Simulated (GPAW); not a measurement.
Some values are withheld and marked by numbers in brackets.

**Screening of a field by Si/Cu(110)**

The cell holds 6 atoms: 5 Cu and 1 Si. Its edges and angles: a = 3.610 Å, b = 2.553 Å, c = 25.657 Å, α = 90.0°, β = 90.0°, γ = 90.0°. Vacuum lies along c.

```
Cu Si
1.0
     3.61000    0.00000    0.00000
     0.00000    2.55266    0.00000
     0.00000    0.00000   25.65681
Cu Si
5 1
Cartesian
  0.0000 0.0000 9.0000
  1.8050 1.2763 10.2763
  0.0000 0.0000 11.5527
  1.8050 1.2763 12.8538
  0.0000 0.0000 14.1382
  0.0000 0.0000 16.4518
```

* method: GPAW, PAW setups; slab in vacuum (and 2 further levels or steps)
* program: GPAW 26.7.0
* settings of one run: mode pw, cutoff 400 eV, PBE, k mesh (9, 12), fermi-dirac smearing, smearing width 0.1 eV, nbands 200, dipole on, probe 6.8 Å
* cost: 10 runs, 2.3 h in all on 1 thread of Arm Neoverse V1, shared host (the runs of this entry)
* notes: The in-plane lattice was kept as typed, which isn’t the functional’s own and leaves some strain; spin-orbit coupling and temperature are left out.
* work function, upper and lower face: 4.736 and 4.407 eV
* dipole along the normal: -0.0168 e Å
* induced dipole per field: [1]
* out-of-plane polarisability per area, α/(ε0 A): 10.4 Å

Q: Give the missing entries.

[1] induced dipole per field (Si/Cu(110)): 0.527 e Å per V/Å. The field induces 0.527 e Å per V/Å, a polarisable thickness α/(ε0 A) of 10.4 Å beside 7.45 Å between the outermost nuclei. A perfect conductor would give the distance between its two image planes; a dielectric of thickness t gives t(1 - 1/ε).

[Logs are printed without paths, hosts, clocks, repeated set-up lines and the standing remarks that a program may print on its own settings, such as how far it seeks lower states.]

[Hosts, paths, dates, database ids (printed as entryN), source tags and the programs' standing remarks are cut or masked in the printed files.]
